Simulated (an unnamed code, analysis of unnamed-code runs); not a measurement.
# MgAl2C2(001): segregation of V_Al

Question: does neutral V_Al prefer the (001) surface of MgAl2C2 or the inside, and by how much? The same defect is put at one site in each of several layers from the top towards the middle of one slab. Model: a cell of 90 host atoms with 1 Al taken out.

Main program and level: unnamed code; plane-wave PAW DFT, PBEsol; a slab with vacuum, neutral defects.

## 1. The structure

The cell holds 89 atoms: 18 Mg, 35 Al and 36 C. Its edges and angles: a = 10.172 Å, b = 10.172 Å, c = 23.000 Å, α = 90.0°, β = 90.0°, γ = 120.0°. It derives from MgAl2C2 (space group P-3m1), repeated 3×3×1. Vacuum lies along c. Nearest the centre at fractional (0.444, 0.556, 0.712): C48 at 2.00 Å, C58 at 2.00 Å, C19 at 2.00 Å, Mg51 at 2.79 Å, Mg42 at 2.79 Å, Mg81 at 2.79 Å, Al84 at 3.39 Å, Al74 at 3.39 Å.

Coordinates:

```xyz
89
Lattice="10.1719 0.0000 0.0000 -5.0860 8.8092 0.0000 0.0000 0.0000 23.0000" Properties=species:S:1:pos:R:3
Mg   -0.0039    0.0046    8.6130
Mg   -0.0039    0.0046   14.3835
Al   -0.0039    1.9622   10.6311
Al    1.6915    0.9834    6.6183
Al   -0.0039    1.9622   16.3783
Al    1.6915    0.9834   12.3654
C     1.6915    0.9834   10.1723
C    -0.0038    1.9622    7.0311
C     1.6914    0.9834   15.9655
C    -0.0039    1.9622   12.8243
Mg   -1.6991    2.9410    8.6131
Mg   -1.6993    2.9410   14.3835
Al   -1.6992    4.8986   10.6311
Al   -0.0038    3.9198    6.6183
Al   -1.6993    4.8986   16.3783
Al   -0.0039    3.9198   12.3655
C    -0.0039    3.9198   10.1723
C    -1.6992    4.8986    7.0311
C    -0.0039    3.9198   15.9655
C    -1.6992    4.8986   12.8243
Mg   -3.3945    5.8774    8.6131
Mg   -3.3946    5.8774   14.3835
Al   -3.3945    7.8350   10.6311
Al   -1.6992    6.8562    6.6183
Al   -3.3946    7.8349   16.3783
Al   -1.6992    6.8562   12.3655
C    -1.6992    6.8562   10.1723
C    -3.3945    7.8350    7.0311
C    -1.6993    6.8562   15.9655
C    -3.3945    7.8350   12.8243
Mg    3.3868    0.0047    8.6130
Mg    3.3867    0.0046   14.3835
Al    3.3868    1.9622   10.6311
Al    5.0821    0.9834    6.6183
Al    3.3867    1.9622   16.3783
Al    5.0821    0.9834   12.3654
C     5.0821    0.9834   10.1723
C     3.3868    1.9622    7.0311
C     5.0821    0.9834   15.9655
C     3.3868    1.9622   12.8243
Mg    1.6915    2.9410    8.6131
Mg    1.6914    2.9410   14.3835
Al    1.6915    4.8986   10.6311
Al    3.3868    3.9198    6.6183
Al    3.3868    3.9198   12.3654
C     3.3868    3.9198   10.1723
C     1.6915    4.8986    7.0311
C     3.3867    3.9198   15.9655
C     1.6914    4.8986   12.8243
Mg   -0.0038    5.8774    8.6131
Mg   -0.0039    5.8774   14.3835
Al   -0.0039    7.8350   10.6311
Al    1.6915    6.8562    6.6183
Al   -0.0039    7.8350   16.3783
Al    1.6914    6.8562   12.3654
C     1.6914    6.8562   10.1723
C    -0.0038    7.8350    7.0311
C     1.6914    6.8562   15.9655
C    -0.0039    7.8350   12.8243
Mg    6.7774    0.0047    8.6131
Mg    6.7774    0.0045   14.3835
Al    6.7774    1.9622   10.6311
Al    8.4728    0.9834    6.6183
Al    6.7774    1.9622   16.3783
Al    8.4727    0.9834   12.3654
C     8.4728    0.9834   10.1723
C     6.7774    1.9622    7.0311
C     8.4727    0.9834   15.9655
C     6.7774    1.9622   12.8243
Mg    5.0822    2.9410    8.6131
Mg    5.0820    2.9410   14.3835
Al    5.0821    4.8986   10.6311
Al    6.7775    3.9198    6.6183
Al    5.0820    4.8986   16.3783
Al    6.7774    3.9198   12.3654
C     6.7774    3.9198   10.1723
C     5.0821    4.8986    7.0311
C     6.7774    3.9198   15.9655
C     5.0821    4.8986   12.8243
Mg    3.3868    5.8774    8.6130
Mg    3.3867    5.8774   14.3835
Al    3.3868    7.8350   10.6311
Al    5.0821    6.8562    6.6183
Al    3.3867    7.8349   16.3783
Al    5.0821    6.8562   12.3654
C     5.0821    6.8562   10.1723
C     3.3868    7.8350    7.0311
C     5.0820    6.8561   15.9655
C     3.3868    7.8350   12.8243
```

The cell's shortest repeat is 10.2 Å.

## 2. The clean slab

The slab is cut stoichiometric, symmetric and without a dipole, at the in-plane lattice of the database's bulk structure, and all its atoms relax. Miller indices refer to pymatgen's conventional standard cell, whose axes can be ordered otherwise than in the space-group symbol.

Contents of slab/input.yaml:

```yaml
crystal:
  lattice:
    - [3.390646, 0.0, 0.0]
    - [-1.695323, 2.936386, 0.0]
    - [0.0, 0.0, 23.0]
  atoms:
    - { symbol: Mg, position: [0.0, 0.0, 0.3733975] }
    - { symbol: Mg, position: [0.0, 0.0, 0.6266025] }
    - { symbol: Al, position: [0.3333333, 0.6666667, 0.4620215] }
    - { symbol: Al, position: [0.6666667, 0.3333333, 0.2847734] }
    - { symbol: Al, position: [0.3333333, 0.6666667, 0.7152266] }
    - { symbol: Al, position: [0.6666667, 0.3333333, 0.5379785] }
    - { symbol: C, position: [0.6666667, 0.3333333, 0.4417831] }
    - { symbol: C, position: [0.3333333, 0.6666667, 0.3050119] }
    - { symbol: C, position: [0.6666667, 0.3333333, 0.6949881] }
    - { symbol: C, position: [0.3333333, 0.6666667, 0.5582169] }
basis:
  ecutwfc: 420
  xc_grid: 2
hamiltonian:
  xc: pbesol
kpoints:
  mp_grid: { grid: [3, 3, 1] }
scf:
  occupations: { method: fermi_dirac, width: 0.01 }
  max_iter: 100
relax:
  f_tol: 0.01
  max_steps: 100
  random_displacement: { amplitude: 0.03, seed: 9399 }
output:
  forces: true
  eigenvalues: true
```

On the command line:

```sh
$ dft run input.yaml --threads 4 --pin off --max-ram 18841MiB --backend cpu --events-out ev --progress --plain --runs-dir out
```

Numbers of over 12 decimals in the logs are rounded to 6 here.

The log of the run:

```text
[... repeated set-up lines and file paths are left out, and long positions are rounded to six places ...]
The last accepted step is kept in <dir> (removed where the run ends without a failure and the disk answers)
Engine: dft, aarch64-unknown-linux-gnu
Pseudopotentials: kind: paw
Pseudopotential: Mg, paw, valence charge 10, recommended cutoff 420 eV (normal), Mg.paw
Pseudopotential: Al, paw, valence charge 3, recommended cutoff 420 eV (normal), Al.paw
Pseudopotential: C, paw, valence charge 4, recommended cutoff 420 eV (normal), C.paw
Functional definition: PBEsol
  exchange = pbesol_x
  correlation = pbesol_c
Crystal: 10 atoms, lattice volume = 228.994 Å³
Basis set: ecut = 420 eV, 4505 PW (Γ), exchange–correlation on 48×48×320 points (8 copies of the dense FFT grid, shifted against one another)
Bands: 34, of which v1, the nominal top of the filled ones, is band 24 counted from 1 (23 counted from 0)
Symmetry: 1 space group operations
k-points: 5 of 9 (time reversal used)
Non-local potential: Mg, projectors of the file, l = 0: 3, l = 1: 2, l = 2: 1
Non-local potential: Al, projectors of the file, l = 0: 2, l = 1: 2, l = 2: 1
Non-local potential: C, projectors of the file, l = 0: 2, l = 1: 2, l = 2: 1
PAW form: soft (Blöchl's): semilocal exchange-correlation on the pseudo side does not see the compensation charge
PAW frozen core: Mg, regenerated for the run's functional, and the local potential with it (the file was generated under x = pbe(κ = 0.804, μ = 0.219515), c = pbe(β = 0.066725))
PAW frozen core: Al, regenerated for the run's functional, and the local potential with it (the file was generated under x = pbe(κ = 0.804, μ = 0.219515), c = pbe(β = 0.066725))
PAW frozen core: C, regenerated for the run's functional, and the local potential with it (the file was generated under x = pbe(κ = 0.804, μ = 0.219515), c = pbe(β = 0.066725))
PAW one-centre angular grid: Mg, 110 points (default); XC on 64 Gauss nodes
PAW one-centre angular grid: Al, 110 points (default); XC on 64 Gauss nodes
PAW one-centre angular grid: C, 110 points (default); XC on 64 Gauss nodes
Initial density: superposition of atomic densities (neutral atoms: chi_scale 0, normalization atom), corrected by the library's trained network
Initial wavefunctions: pseudopotential atomic-orbital guess
Functional: x = pbesol(κ = 0.804, μ = 0.123457), c = pbesol(β = 0.046)
SCF iter   1: F=—  HF=-6907.124499 eV  |F-HF|=—  |Δ(HF+E_count)|=         —  Δρ=2.77e-3  dr2=9.78e-2  ethr=1.77e-3  ⟨swp⟩=8.4  Hψ=899  notcnv=0
preconditioner: auto → none  [insulator: Δε(μ)=1.221 eV  Ē_g=8.748 eV  σ=0.010 eV  W_gap=1.00  n_scr=14 (ndim 8)  ℏωp=13.9 eV  f_vac=0.410  D(μ)=0.00/eV (n_scr^D=0)  ε∞_Penn≈3.5]
[...]
relax step   1: F+E_penalty+E_count = -6907.11126848 eV  Δ(F+E_penalty+E_count) = +0.000e0 eV  max|allowed force component| = 5.605e-1 eV/Å  Δτ_max = 0.0000 Å  (9 SCF iters, dr2 threshold 2.50e-6 eV, accepted)
[...]
relax step   2: F+E_penalty+E_count = -6907.18638128 eV  Δ(F+E_penalty+E_count) = -7.511e-2 eV  max|allowed force component| = 2.891e-1 eV/Å  Δτ_max = 0.1059 Å  (8 SCF iters, dr2 threshold 1.96e-5 eV, accepted)
[...]
relax step   5: F+E_penalty+E_count = -6907.20908710 eV  Δ(F+E_penalty+E_count) = -2.063e-5 eV  max|allowed force component| = 2.546e-3 eV/Å  Δτ_max = 0.0017 Å  (7 SCF iters, accepted)
SCF converged after 7 iterations
Free energy (F): -6907.209087 eV
Harris-Foulkes:  -6907.209087 eV  (|F-HF|=1.69e-9)
Internal energy: -6907.209087 eV  (E = F + TS)
E sigma→0 (E₀):  -6907.209087 eV
Fermi energy:    3.171988 eV
--- Per-component energies (eV) ---
  E_band       = -836.692852
  E_kinetic    = 604.400817
  E_local      = -25180.953009  (includes V_loc(G=0)·N_el)
  E_nonlocal   = 337.509592
  E_hartree    = 11963.703563
  E_xc         = -408.113632
  E_vxc        = -431.434587  (∫ρ·V_xc dr)
  E_paw        = -2761.985991  (= ΣΔE_a)
  E_vpaw       = -93.628860  (= ΣTr[D̂ρ^β])
  E_aug_tail   = 0.000009  (compensation charges beyond the density's cutoff)
  E_ewald      = 8537.950882
  E_core_change = 0.278683  (= ΣΔE_core)
  E_smearing   = -0.000000  (= −TS)
  E_closure    = 0.000000  (closes the sum)
  Σ components = -6907.209087   (vs F -6907.209087, Δ=0.00e0)
--- Forces (eV/Å), atoms counted from 1 ---
  atom   1  Mg     0.00004070     0.00011740    -0.00184613
  atom   2  Mg     0.00010696    -0.00000885     0.00136964
  atom   3  Al    -0.00003089     0.00001873    -0.00163005
  atom   4  Al    -0.00024672    -0.00019104     0.00036737
  atom   5  Al     0.00014956    -0.00009657     0.00018155
  atom   6  Al     0.00015154     0.00006684    -0.00194135
  atom   7  C     -0.00000013     0.00010483     0.00254469
  atom   8  C     -0.00007209    -0.00003706     0.00106993
  atom   9  C     -0.00002411    -0.00008314    -0.00162680
  atom  10  C     -0.00007688     0.00010875     0.00149356
  max |Σ_I F_I| component: 1.76e-5 eV/Å
--- Band table (eV; the first three rows and the last of 5) ---
  k-point 0: bands = ["-72.4982", "-72.4963", "-39.4533", "-39.4514", [... 26 left out ...] "7.4025", "8.2982", "8.8383", "8.8383"]
  k-point 1: bands = ["-72.4976", "-72.4957", "-39.4518", "-39.4499", [... 26 left out ...] "7.2403", "7.7316", "7.8086", "8.5816"]
  [... further k-points left out ...]
--- Relaxed structure (5 steps of the walk, 5 accepted, 0 SCFs on fresh bases) ---
  F+E_penalty+E_count = -6907.20908710 eV   max|allowed force component| = 2.546e-3 eV/Å
  atoms:
    - { symbol: Mg, position: [-0.000322, 0.001559, 0.375215] }
    - { symbol: Mg, position: [-0.000408, 0.001576, 0.624639] }
    - { symbol: Al, position: [0.332962, 0.668209, 0.462661] }
    - { symbol: Al, position: [0.666411, 0.334932, 0.288785] }
    - { symbol: Al, position: [0.332925, 0.668272, 0.711068] }
    - { symbol: Al, position: [0.666280, 0.334876, 0.537195] }
    - { symbol: C, position: [0.666294, 0.334874, 0.443336] }
    - { symbol: C, position: [0.333076, 0.668265, 0.306375] }
    - { symbol: C, position: [0.666260, 0.334939, 0.693480] }
    - { symbol: C, position: [0.332948, 0.668208, 0.556506] }
```

It took 6.6 s on 4 threads of Arm Neoverse V2, shared host; peak memory 0.49 GiB.

The steps of the relaxation:

```
step  energy less that of the first step (eV)  largest force component (eV/Å)
   1                                   0.0000                          0.5605
   2                                  -0.0751                          0.2891
   3                                  -0.0966                          0.1047
   4                                  -0.0978                          0.0151
   5                                  -0.0978                          0.0025
```

The atoms that moved most (Å, from the sites as typed, ahead of the random displacement, the mean shift of all atoms taken out):

```
atom     dx     dy      dz  length
 Al4  0.000  0.000   0.094   0.094
 Al5  0.000  0.000  -0.094   0.094
 Mg1  0.000  0.000   0.044   0.044
 Mg2  0.000  0.000  -0.043   0.043
 C10  0.000  0.000  -0.038   0.038
  C7  0.000  0.000   0.037   0.037
  C8  0.000  0.000   0.033   0.033
  C9  0.000  0.000  -0.033   0.033
```

With the common shift taken out, atoms move by up to 0.09 Å from the bulk-cut sites, and by up to 0.09 Å along the normal.

On a dense mesh the slab's energy differs by 84 meV an atom, so the supercells take one more k-point along each vector.

## 3. Does the supercell reconstruct?

The clean supercell is relaxed from displaced atoms, since a reconstruction that only the larger cell allows would otherwise be counted to the defect.

Contents of pristine.relax/input.yaml:

```yaml
crystal:
  lattice:
    - [10.171938, 0.0, 0.0]
    - [-5.085969, 8.809158, 0.0]
    - [0.0, 0.0, 23.0]
  atoms:
    - { symbol: Mg, position: [-0.00010725, 0.00051955, 0.37521518] }
    - { symbol: Mg, position: [-0.00013587, 0.00052519, 0.62463888] }
    - { symbol: Al, position: [0.11098728, 0.22273624, 0.46266078] }
    - { symbol: Al, position: [0.22213697, 0.11164408, 0.28878472] }
[... 80 atom lines left out ...]
    - { symbol: Al, position: [0.77764152, 0.88942385, 0.71106757] }
    - { symbol: Al, position: [0.88875991, 0.77829214, 0.53719508] }
    - { symbol: C, position: [0.88876472, 0.77829119, 0.44333556] }
    - { symbol: C, position: [0.77769213, 0.88942152, 0.30637515] }
    - { symbol: C, position: [0.88875343, 0.77831311, 0.69348014] }
    - { symbol: C, position: [0.77764922, 0.8894026, 0.55650591] }
basis:
  ecutwfc: 420
  xc_grid: 2
hamiltonian:
  xc: pbesol
kpoints:
  mp_grid: { grid: [2, 2, 1] }
scf:
  occupations: { method: fermi_dirac, width: 0.01 }
  max_iter: 100
output:
  forces: true
relax:
  f_tol: 0.015
  max_steps: 80
  random_displacement: { amplitude: 0.05, seed: 9408 }
```

The log of the run:

```text
[...]
Crystal: 90 atoms, lattice volume = 2060.943 Å³
Basis set: ecut = 420 eV, 40121 PW (Γ), exchange–correlation on 144×144×320 points (8 copies of the dense FFT grid, shifted against one another)
Bands: 306, of which v1, the nominal top of the filled ones, is band 216 counted from 1 (215 counted from 0)
Symmetry: 1 space group operations
k-points: 4
[...]
SCF iter   1: F=—  HF=-62171.212847 eV  |F-HF|=—  |Δ(HF+E_count)|=         —  Δρ=5.44e-3  dr2=1.88e0  ethr=1.77e-3  ⟨swp⟩=7.0  Hψ=5446  notcnv=0  defer=251
[...]
SCF iter   7: F=-62170.883256 eV  HF=-62170.883257 eV  |F-HF|=2.27e-7  |Δ(HF+E_count)|=   4.50e-6  Δρ=1.07e-5  dr2=4.31e-6  ethr=1.30e-9  ⟨swp⟩=3.0  Hψ=4105  notcnv=0
SCF 1 converged in 7 iterations: F = -62170.883256 eV  dr2 = 4.31e-6
[...]
- { symbol: C, position: [0.222487, 0.445189, 0.694131] }
    - { symbol: C, position: [0.111380, 0.556300, 0.557556] }
    - { symbol: Mg, position: [0.000278, 0.667416, 0.374461] }
    - { symbol: Mg, position: [0.000260, 0.667409, 0.625349] }
[...]
- { symbol: Mg, position: [0.333610, 0.000751, 0.374460] }
    - { symbol: Mg, position: [0.333598, 0.000742, 0.625349] }
[...]
- { symbol: Mg, position: [0.666945, 0.334082, 0.374462] }
    - { symbol: Mg, position: [0.666927, 0.334075, 0.625350] }
[...]
- { symbol: Mg, position: [0.666940, 0.667414, 0.374459] }
    - { symbol: Mg, position: [0.666933, 0.667411, 0.625347] }
    - { symbol: Al, position: [0.778048, 0.889635, 0.462201] }
    - { symbol: Al, position: [0.889165, 0.778526, 0.287733] }
    - { symbol: Al, position: [0.778041, 0.889631, 0.712079] }
    - { symbol: Al, position: [0.889160, 0.778526, 0.537606] }
    - { symbol: C, position: [0.889162, 0.778526, 0.442255] }
    - { symbol: C, position: [0.778054, 0.889637, 0.305681] }
    - { symbol: C, position: [0.889153, 0.778520, 0.694132] }
    - { symbol: C, position: [0.778047, 0.889634, 0.557557] }
[key lines of the parts left out:]
SCF converged after 5 iterations
Free energy (F): -62172.381495 eV
Fermi energy:    3.117318 eV
```

Elapsed: 3.4 min, on 4 threads; peak memory 10 GiB.

Atoms end at most 0.02 Å from the small cell's positions, so the small cell's structure is at least a local minimum.

(Continued in part 2 of 3.)

[Logs are printed without paths, hosts, clocks, repeated set-up lines and the standing remarks that a program may print on its own settings, such as how far it seeks lower states.]

[Hosts, paths, dates, database ids (printed as entryN), source tags and the programs' standing remarks are cut or masked in the printed files.]

[Maps of the electrostatic potential energy from the unnamed code leave out the sawtooth potential of an applied field or a dipole correction, so their vacuum need not be flat.]
